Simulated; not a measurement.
**Site preference of Al in place of Si in Σ13 (111) twist boundary in Si (156 atoms)**

At which site of Σ13 (111) twist boundary in Si (156 atoms) does Al in place of Si cost least, and what about the site decides it?

Main program and level: unnamed code; Kohn-Sham DFT, PBE, PAW (set soft_1), plane waves.

### Step 1. Starting point

The cell holds 156 atoms: 156 Si. Its edges and angles: a = 13.846 Å, b = 13.846 Å, c = 18.565 Å, α = 90.0°, β = 90.0°, γ = 120.0°. It derives from Si (diamond-structure). Diamond-structure Si (a = 5.431 Å); two grains turned against each other by 27.80 deg about [111]; 1 x 1 coincidence cells, 1 lattice periods a grain, two boundaries a cell, upper grain shifted by [0.67, 0.586] of the boundary cell and opened by 0 Å, one atom of each pair nearer than 1.293 Å removed; annealed from 600 K for 3 ps and minimised with a classical potential (one cell length free). Regions: lower grain, 78 atoms (78 Si); upper grain, 78 atoms (78 Si).

What the set-up can't give: Only the Γ point is sampled, in a cell whose shortest periodic width is 12 Å.

### Step 2. Single point at the start

The forces at the start show how far the geometry lies from a minimum of this functional.

The input, input.yaml:

```yaml
crystal:
  lattice:
    - [13.84639, 0.0, 0.0]
    - [-6.92319, 11.99132, 0.0]
    - [0.0, 0.0, 18.56474]
  atoms:
    - { symbol: Si, position: [0.92241, 0.67744, 0.44147] }
    - { symbol: Si, position: [0.92318, 0.67715, 0.0634] }
    - { symbol: Si, position: [0.82374, 0.37039, 0.44999] }
    - { symbol: Si, position: [0.82452, 0.3701, 0.07192] }
    - { symbol: Si, position: [0.9627, 0.54611, 0.11223] }
    - { symbol: Si, position: [0.96433, 0.54839, 0.23846] }
    - { symbol: Si, position: [0.7698, 0.07349, 0.44999] }
    - { symbol: Si, position: [0.76874, 0.07271, 0.07192] }
    - { symbol: Si, position: [0.88619, 0.24995, 0.11534] }
    - { symbol: Si, position: [0.88808, 0.2459, 0.24128] }
    - { symbol: Si, position: [0.93971, 0.11463, 0.27492] }
    - { symbol: Si, position: [0.94037, 0.11301, 0.40115] }
    - { symbol: Si, position: [0.6868, 0.74609, 0.44799] }
    - { symbol: Si, position: [0.67496, 0.76261, 0.06091] }
    - { symbol: Si, position: [0.80656, 0.93453, 0.11223] }
    - { symbol: Si, position: [0.80722, 0.93291, 0.23846] }
    - { symbol: Si, position: [0.6123, 0.46111, 0.45248] }
    - { symbol: Si, position: [0.59578, 0.43275, 0.06539] }
    - { symbol: Si, position: [0.73378, 0.62523, 0.09297] }
    - { symbol: Si, position: [0.73134, 0.62448, 0.22514] }
    - { symbol: Si, position: [0.85884, 0.80163, 0.2721] }
    - { symbol: Si, position: [0.86073, 0.79759, 0.39804] }
    - { symbol: Si, position: [0.52684, 0.12743, 0.44999] }
    - { symbol: Si, position: [0.52713, 0.1285, 0.07192] }
    - { symbol: Si, position: [0.64728, 0.31032, 0.11534] }
    - { symbol: Si, position: [0.65133, 0.31625, 0.24128] }
    - { symbol: Si, position: [0.7826, 0.49915, 0.27492] }
    - { symbol: Si, position: [0.78422, 0.50143, 0.40115] }
    - { symbol: Si, position: [0.58691, 0.01104, 0.11534] }
    - { symbol: Si, position: [0.58098, 0.00915, 0.24128] }
    - { symbol: Si, position: [0.70679, 0.19044, 0.28104] }
    - { symbol: Si, position: [0.70679, 0.19044, 0.40613] }
    [... 118 atom lines left out ...]
    - { symbol: Si, position: [0.73378, 0.78262, 0.59297] }
    - { symbol: Si, position: [0.73134, 0.78094, 0.72514] }
    - { symbol: Si, position: [0.7826, 0.95752, 0.77492] }
    - { symbol: Si, position: [0.78422, 0.95686, 0.90115] }
    - { symbol: Si, position: [0.85884, 0.73129, 0.7721] }
    - { symbol: Si, position: [0.86073, 0.73722, 0.89804] }
kpoints:
  mp_grid: { grid: [1, 1, 1] }
hamiltonian:
  xc: pbe
  pseudopotentials: { kind: paw, paw: { folder: soft_1 } }
scf:
  occupations: { method: fermi_dirac, width: 0.05 }
output:
  forces: true
```

On the command line:

```bash
> dft run input.yaml --threads 8 --pin off --max-ram 15872MiB --backend cpu --events-out ev --progress --plain --runs-dir out
```

Numbers of over 12 decimals in the logs are rounded to 6 here.

Output:

```text
Warning: the atoms were moved onto the symmetric positions of the space group found under crystal.symmetry.tolerance 1.0e-5 (fractional; no operation is sought that the atoms, as they stand in a round, miss by more than twice it, and no atom is moved by as much as it), and the run uses the moved positions. [...]
Engine: dft, x86_64-unknown-linux-gnu
Pseudopotentials: kind: paw
Pseudopotential: Si, paw, valence charge 4, recommended cutoff 420 eV (normal), soft_1/Si.paw
[... 5 lines on functional and potentials left out ...]
Crystal: 156 atoms, lattice volume = 3082.424 Å³
Basis set: ecut = 420 eV, 60225 PW (Γ), exchange–correlation on 192×192×250 points (8 copies of the dense FFT grid, shifted against one another)
Bands: 468, of which v1, the nominal top of the filled ones, is band 312 counted from 1 (311 counted from 0)
Symmetry: 12 space group operations
Space group: P-3c1 (ITA 165), of the structure as read, at distance tolerance 1.5e-4 Å
k-points: 1
[... 3 lines on functional and potentials left out ...]
Initial density: superposition of atomic densities (chi_scale 0.1, normalization cell)
Initial wavefunctions: pseudopotential atomic-orbital guess
Functional: x = pbe(κ = 0.804, μ = 0.219515), c = pbe(β = 0.066725)
SCF iter   1: F=—  HF=-99177.752207 eV  |F-HF|=—  |Δ(HF+E_count)|=         —  Δρ=4.45e-2  dr2=5.68e1  ethr=3.10e-3  ⟨swp⟩=6.0  Hψ=2281  notcnv=0  defer=104
preconditioner: auto → Resta (q_TF=auto, 2.091 Å⁻¹)  ε∞=5.6  [insulator: Δε(μ)=0.150 eV  Ē_g=7.808 eV  σ=0.050 eV  W_gap=0.63  n_scr=474 (ndim 8)  ℏωp=16.7 eV  f_vac=0.000  D(μ)=37.86/eV (n_scr^D=182)  ε∞_Penn≈5.6]
SCF iter   2: F=—  HF=-99169.061969 eV  |F-HF|=—  |Δ(HF+E_count)|=    8.69e0  Δρ=2.58e-2  dr2=1.97e1  ethr=3.10e-3  ⟨swp⟩=1.0  Hψ=539  notcnv=0  defer=104
SCF iter   3: F=—  HF=-99164.726065 eV  |F-HF|=—  |Δ(HF+E_count)|=    4.34e0  Δρ=2.30e-3  dr2=2.17e-1  ethr=3.10e-3  ⟨swp⟩=3.0  Hψ=704  notcnv=0  defer=104
SCF iter   4: F=—  HF=-99164.861671 eV  |F-HF|=—  |Δ(HF+E_count)|=   1.36e-1  Δρ=5.33e-4  dr2=1.57e-2  ethr=3.48e-5  ⟨swp⟩=2.0  Hψ=571  notcnv=0  defer=5
automatic band count: iteration 4 solves 361 bands in place of 468: the levels show a gap, and the empty bands left out lie too high to hold charge; the band table lists the bands solved (type scf.n_extra_bands for more)
SCF iter   5: F=—  HF=-99164.875204 eV  |F-HF|=—  |Δ(HF+E_count)|=   1.35e-2  Δρ=1.14e-4  dr2=4.59e-4  ethr=2.52e-6  ⟨swp⟩=2.0  Hψ=666  notcnv=0  defer=5
SCF iter   6: F=—  HF=-99164.875799 eV  |F-HF|=—  |Δ(HF+E_count)|=   5.95e-4  Δρ=2.45e-5  dr2=2.40e-5  ethr=7.35e-8  ⟨swp⟩=2.0  Hψ=676  notcnv=0  defer=5
SCF iter   7: F=—  HF=-99164.876064 eV  |F-HF|=—  |Δ(HF+E_count)|=   2.65e-4  Δρ=4.22e-6  dr2=7.96e-7  ethr=3.85e-9  ⟨swp⟩=2.0  Hψ=676  notcnv=0  defer=5
SCF iter   8: F=-99164.876066 eV  HF=-99164.876066 eV  |F-HF|=1.95e-8  |Δ(HF+E_count)|=   1.09e-6  Δρ=1.07e-6  dr2=5.86e-8  ethr=1.60e-11  ⟨swp⟩=6.0  Hψ=1367  notcnv=0
SCF 1 converged in 8 iterations: F = -99164.876066 eV  dr2 = 5.86e-8
  greatest PAW one-centre occupation: 0.646 electrons in one spin orbital (limit 2), on the Si atom at site 148 (counted from 0), in its partial waves of l = 0
SCF converged after 8 iterations
Free energy (F): -99164.876066 eV
Harris-Foulkes:  -99164.876066 eV  (|F-HF|=1.95e-8)
Internal energy: -99164.585016 eV  (E = F + TS)
E sigma→0 (E₀):  -99164.730541 eV
Entropy (-TS):   -0.291050 eV (-1.866 meV/atom)
Fermi energy:    6.652667 eV
--- Per-component energies (eV) ---
  E_band       = 818.194373
  E_kinetic    = 6316.633377
  E_local      = -3564.217497  (includes V_loc(G=0)·N_el)
  E_nonlocal   = 3542.212121
  E_hartree    = 1095.839965
  E_xc         = -8791.456606
  E_vxc        = -7428.007475  (∫ρ·V_xc dr)
  E_paw        = -79795.788282  (= ΣΔE_a)
  E_vpaw       = -240.113723  (= ΣTr[D̂ρ^β])
  E_aug_tail   = 0.005963  (compensation charges beyond the density's cutoff)
  E_ewald      = -17967.814057
  E_smearing   = -0.291050  (= −TS)
  E_closure    = 0.000000  (closes the sum)
  Σ components = -99164.876066   (vs F -99164.876066, Δ=0.00e0)
--- Forces (eV/Å), atoms counted from 1 ---
  atom   1  Si    -0.08393316    -0.09430713     0.14422839
  atom   2  Si    -0.04555891     0.01289709     0.01130323
  atom   3  Si     0.04555891    -0.01289709    -0.01130323
  atom   4  Si     0.08393316     0.09430713    -0.14422839
  atom   5  Si     0.09230186    -0.00993867     0.20829563
  atom   6  Si    -0.03647247    -0.11801699     0.10101675
  atom   7  Si    -0.03394866    -0.03300663    -0.01130323
  atom   8  Si     0.03970579    -0.11984181    -0.14422839
  atom   9  Si     0.08180673     0.11029888     0.02499318
  atom  10  Si    -0.00058549     0.20232884     0.13745746
  atom  11  Si     0.08396948    -0.09059459    -0.10101675
  atom  12  Si     0.05475807     0.07496642    -0.20829563
  atom  13  Si    -0.59682054     0.19589160    -0.02796870
  atom  14  Si     0.15557364    -0.05896919     0.18958763
[...]
atom 155  Si    -0.17492913     0.10167154    -0.13745746
  atom 156  Si    -0.13642500    -0.01569721    -0.02499318
  max |Σ_I F_I| component: 6.83e-16 eV/Å
```

Run time: 11 s. Hardware: 8 threads of AMD EPYC 9B14 (Zen 4), shared host; peak memory 4 GiB.

The program notes that positions were snapped to a detected symmetry.

The r.m.s. force at the start is 0.16 eV/Å.

### Step 3. Relaxation

The atoms are relaxed in the fixed cell, aiming at the force tolerance of the input.

The input, input.yaml:

```yaml
crystal:
  lattice:
    - [13.84639, 0.0, 0.0]
    - [-6.92319, 11.99132, 0.0]
    - [0.0, 0.0, 18.56474]
  atoms:
    [... the 156 atom lines of step 2 ...]
kpoints:
  mp_grid: { grid: [1, 1, 1] }
hamiltonian:
  xc: pbe
  pseudopotentials: { kind: paw, paw: { folder: soft_1 } }
scf:
  occupations: { method: fermi_dirac, width: 0.05 }
output:
  forces: true
relax:
  f_tol: 0.05
  max_steps: 120
```

Output:

```text
[...]
Crystal: 156 atoms, lattice volume = 3082.424 Å³
Basis set: ecut = 420 eV, 60225 PW (Γ), exchange–correlation on 192×192×250 points (8 copies of the dense FFT grid, shifted against one another)
Bands: 468, of which v1, the nominal top of the filled ones, is band 312 counted from 1 (311 counted from 0)
Symmetry: 12 space group operations
[...]
k-points: 1
[...]
SCF iter   1: F=—  HF=-99177.752208 eV  |F-HF|=—  |Δ(HF+E_count)|=         —  Δρ=4.45e-2  dr2=5.68e1  ethr=3.10e-3  ⟨swp⟩=6.0  Hψ=2281  notcnv=0  defer=104
[...]
SCF iter   6: F=—  HF=-99164.876038 eV  |F-HF|=—  |Δ(HF+E_count)|=   6.19e-4  Δρ=2.48e-5  dr2=3.16e-5  ethr=8.24e-8  ⟨swp⟩=2.0  Hψ=676  notcnv=0  defer=112
SCF iter   7: F=-99164.876065 eV  HF=-99164.876064 eV  |F-HF|=8.73e-7  |Δ(HF+E_count)|=   2.59e-5  Δρ=4.49e-6  dr2=9.87e-7  ethr=5.06e-9  ⟨swp⟩=4.0  Hψ=1097  notcnv=0
SCF 1 converged in 7 iterations: F = -99164.876065 eV  dr2 = 9.87e-7
[...]
relax step   1: F+E_penalty+E_count = -99164.87606509 eV  Δ(F+E_penalty+E_count) = +0.000e0 eV  max|allowed force component| = 6.148e-1 eV/Å  Δτ_max = 0.0000 Å  (7 SCF iters, dr2 threshold 6.25e-5 eV, accepted)
[...]
relax step   2: F+E_penalty+E_count = -99165.98783352 eV  Δ(F+E_penalty+E_count) = -1.112e0 eV  max|allowed force component| = 4.369e-1 eV/Å  Δτ_max = 0.1058 Å  (6 SCF iters, dr2 threshold 2.36e-5 eV, accepted)
[...]
relax step   3: F+E_penalty+E_count = -99166.93938121 eV  Δ(F+E_penalty+E_count) = -9.515e-1 eV  max|allowed force component| = 5.488e-1 eV/Å  Δτ_max = 0.1949 Å  (6 SCF iters, dr2 threshold 1.19e-5 eV, accepted)
relax step   4: F+E_penalty+E_count = -99167.87316402 eV  Δ(F+E_penalty+E_count) = -9.338e-1 eV  max|allowed force component| = 9.134e-1 eV/Å  Δτ_max = 0.1494 Å  (6 SCF iters, dr2 threshold 1.00e-4 eV, accepted)
relax step   5: F+E_penalty+E_count = -99168.55411048 eV  Δ(F+E_penalty+E_count) = -6.809e-1 eV  max|allowed force component| = 4.143e-1 eV/Å  Δτ_max = 0.2000 Å  (6 SCF iters, dr2 threshold 1.00e-4 eV, accepted)
relax step   6: F+E_penalty+E_count = -99168.88089448 eV  Δ(F+E_penalty+E_count) = -3.268e-1 eV  max|allowed force component| = 1.060e-1 eV/Å  Δτ_max = 0.0721 Å  (6 SCF iters, dr2 threshold 3.53e-5 eV, accepted)
[...]
relax step   7: F+E_penalty+E_count = -99168.90264665 eV  Δ(F+E_penalty+E_count) = -2.175e-2 eV  max|allowed force component| = 4.543e-2 eV/Å  Δτ_max = 0.0345 Å  (6 SCF iters, accepted)
SCF converged after 6 iterations
Free energy (F): -99168.902647 eV
[...]
Internal energy: -99168.888897 eV  (E = F + TS)
E sigma→0 (E₀):  -99168.895772 eV
Entropy (-TS):   -0.013749 eV (-0.088 meV/atom)
Fermi energy:    6.764804 eV
[...]
Σ components = -99168.902647   (vs F -99168.902647, Δ=0.00e0)
--- Forces (eV/Å), atoms counted from 1 ---
  atom   1  Si    -0.00622897    -0.00090870    -0.01320813
  atom   2  Si     0.00471756    -0.00204981     0.00359129
  atom   3  Si    -0.00471756     0.00204981    -0.00359129
  atom   4  Si     0.00622897     0.00090870     0.01320813
[...]
atom 156  Si    -0.00665322     0.00650368    -0.00484107
  max |Σ_I F_I| component: 1.39e-17 eV/Å
--- Relaxed structure (7 steps of the walk, 7 accepted, 0 SCFs on fresh bases) ---
  F+E_penalty+E_count = -99168.90264665 eV   max|allowed force component| = 4.543e-2 eV/Å
  atoms:
    - { symbol: Si, position: [0.917020, 0.679321, 0.451123] }
    - { symbol: Si, position: [0.927149, 0.678759, 0.073108] }
    - { symbol: Si, position: [0.819774, 0.368780, 0.440277] }
    - { symbol: Si, position: [0.829903, 0.368218, 0.062262] }
[...]
- { symbol: Si, position: [0.852497, 0.723785, 0.913417] }
```

Elapsed: 61 s, on 8 threads; peak memory 4 GiB; 7.4 min of CPU time.

The relaxation converged after 7 steps, 4.03 eV below its start, with a largest force component of 0.045 eV/Å.

### Step 4. Single point at the relaxed geometry

The electronic structure is read at the final geometry, in a run of its own.

The input, input.yaml:

```yaml
crystal:
  lattice:
    - [13.84639, 0.0, 0.0]
    - [-6.92319, 11.99132, 0.0]
    - [0.0, 0.0, 18.56474]
  atoms:
    - { symbol: Si, position: [0.91702, 0.67932, 0.45112] }
    - { symbol: Si, position: [0.92715, 0.67876, 0.07311] }
    - { symbol: Si, position: [0.81977, 0.36878, 0.44028] }
    - { symbol: Si, position: [0.8299, 0.36822, 0.06226] }
    - { symbol: Si, position: [0.95716, 0.53827, 0.1171] }
    - { symbol: Si, position: [0.9635, 0.54348, 0.24293] }
    [... 144 atom lines left out ...]
    - { symbol: Si, position: [0.74483, 0.76826, 0.60458] }
    - { symbol: Si, position: [0.73881, 0.77354, 0.7315] }
    - { symbol: Si, position: [0.78342, 0.95344, 0.77045] }
    - { symbol: Si, position: [0.78976, 0.95457, 0.89629] }
    - { symbol: Si, position: [0.85814, 0.72422, 0.78657] }
    - { symbol: Si, position: [0.8525, 0.72379, 0.91342] }
kpoints:
  mp_grid: { grid: [1, 1, 1] }
hamiltonian:
  xc: pbe
  pseudopotentials: { kind: paw, paw: { folder: soft_1 } }
scf:
  occupations: { method: fermi_dirac, width: 0.05 }
output:
  forces: true
  stress: true
  populations: true
  dos:
    method: { smearing: { sigma: 0.15 } }
    de: 0.1
    projected:
      site_lists:
        Si: [Si]
        lower_grain: [0, 1, 2, 3, 4, 5, 6, 7, 8, 9, 10, 11, 12, 13, 14, 15, 16, 17, 18, 19, 20, 21, 22, 23, 24, 25, 26, 27, 28, 29, 30, 31, 32, 33, 34, 35, 36, 37, 38, 39, 40, 41, 42, 43, 44, 45, 46, 47, 48, 49, 50, 51, 52, 53, 54, 55, 56, 57, 58, 59, 60, 61, 62, 63, 64, 65, 66, 67, 68, 69, 70, 71, 72, 73, 74, 75, 76, 77]
        upper_grain: [78, 79, 80, 81, 82, 83, 84, 85, 86, 87, 88, 89, 90, 91, 92, 93, 94, 95, 96, 97, 98, 99, 100, 101, 102, 103, 104, 105, 106, 107, 108, 109, 110, 111, 112, 113, 114, 115, 116, 117, 118, 119, 120, 121, 122, 123, 124, 125, 126, 127, 128, 129, 130, 131, 132, 133, 134, 135, 136, 137, 138, 139, 140, 141, 142, 143, 144, 145, 146, 147, 148, 149, 150, 151, 152, 153, 154, 155]
  eigenvalues: true
  write_density: true
  write_potential: true
  volumetric_format: npy
  elf: true
```

Output:

```text
[...]
Crystal: 156 atoms, lattice volume = 3082.424 Å³
Basis set: ecut = 420 eV, 60225 PW (Γ), exchange–correlation on 192×192×250 points (8 copies of the dense FFT grid, shifted against one another)
Bands: 468, of which v1, the nominal top of the filled ones, is band 312 counted from 1 (311 counted from 0)
Symmetry: 12 space group operations
[...]
k-points: 1
[...]
SCF iter   1: F=—  HF=-99182.628066 eV  |F-HF|=—  |Δ(HF+E_count)|=         —  Δρ=4.56e-2  dr2=5.92e1  ethr=3.10e-3  ⟨swp⟩=7.0  Hψ=2467  notcnv=0  defer=33
[...]
SCF iter   8: F=-99168.902645 eV  HF=-99168.902645 eV  |F-HF|=2.60e-8  |Δ(HF+E_count)|=   1.23e-6  Δρ=1.11e-6  dr2=8.03e-8  ethr=1.60e-11  ⟨swp⟩=21.0  Hψ=4702  notcnv=0
SCF 1 converged in 8 iterations: F = -99168.902645 eV  dr2 = 8.03e-8
[...]
SCF converged after 8 iterations
Free energy (F): -99168.902645 eV
[...]
Internal energy: -99168.888894 eV  (E = F + TS)
E sigma→0 (E₀):  -99168.895770 eV
Entropy (-TS):   -0.013751 eV (-0.088 meV/atom)
Fermi energy:    6.764842 eV
[...]
--- Forces (eV/Å), atoms counted from 1 ---
  atom   1  Si    -0.00664486    -0.00056128    -0.01304636
  atom   2  Si     0.00455135    -0.00227445     0.00370065
  atom   3  Si    -0.00455135     0.00227445    -0.00370065
  atom   4  Si     0.00664486     0.00056128     0.01304636
  atom   5  Si     0.00412371    -0.00212206    -0.00213963
  atom   6  Si    -0.00726180     0.02502969    -0.01899273
  atom   7  Si     0.00424540     0.00280436    -0.00370065
  atom   8  Si    -0.00283635    -0.00603526     0.01304636
  atom   9  Si    -0.00225059     0.00932694     0.00520521
  atom  10  Si     0.00636671    -0.01216663    -0.00826855
  atom  11  Si    -0.02530724     0.00622594     0.01899273
  atom  12  Si     0.00389961     0.00251021     0.00213963
  atom  13  Si     0.01734289     0.00162292     0.01188112
  atom  14  Si    -0.02554456     0.01309436     0.00315821
[...]
atom 155  Si     0.00735325    -0.01159705     0.00826855
  atom 156  Si    -0.00695206     0.00661254    -0.00520521
  max |Σ_I F_I| component: 2.08e-17 eV/Å
--- Stress (GPa, compression-positive) ---
       -0.078616      -0.000000      -0.000000
       -0.000000      -0.078616      -0.000000
       -0.000000      -0.000000       2.835529
  P = ⅓ Tr σ = 0.8928 GPa (8.928 kbar)
--- Band table (eV) ---
[...]
--- Löwdin populations: 156 sites ---
  site symbol       q [e]
     0     Si      3.9864
     1     Si      3.9556
     2     Si      3.9556
[...]
155     Si      3.9426
  spilling = 0.010196 (of n_electrons = 624.000000)
```

Elapsed: 22 s, on 8 threads; peak memory 4.1 GiB.

Read from the output:

```yaml
free_energy: -99168.9026 eV
free_energy_per_atom: -635.6981 eV/atom
scf_cycles: 8
pressure: 0.8928 GPa
r_m_s_force_component: 0.01302 eV/Å
longest_force: 0.04609 eV/Å
fermi_energy: 6.765 eV
spacing_of_highest_filled_and_lowest_empty_level: 0.4477 eV
spilling_of_the_projection: 0.0102
```

(Part 1 of 2 ends here.)

[Logs are printed without paths, hosts, clocks, repeated set-up lines and the standing remarks that a program may print on its own settings, such as how far it seeks lower states.]

[Hosts, paths, dates, database ids (printed as entryN), source tags and the programs' standing remarks are cut or masked in the printed files.]
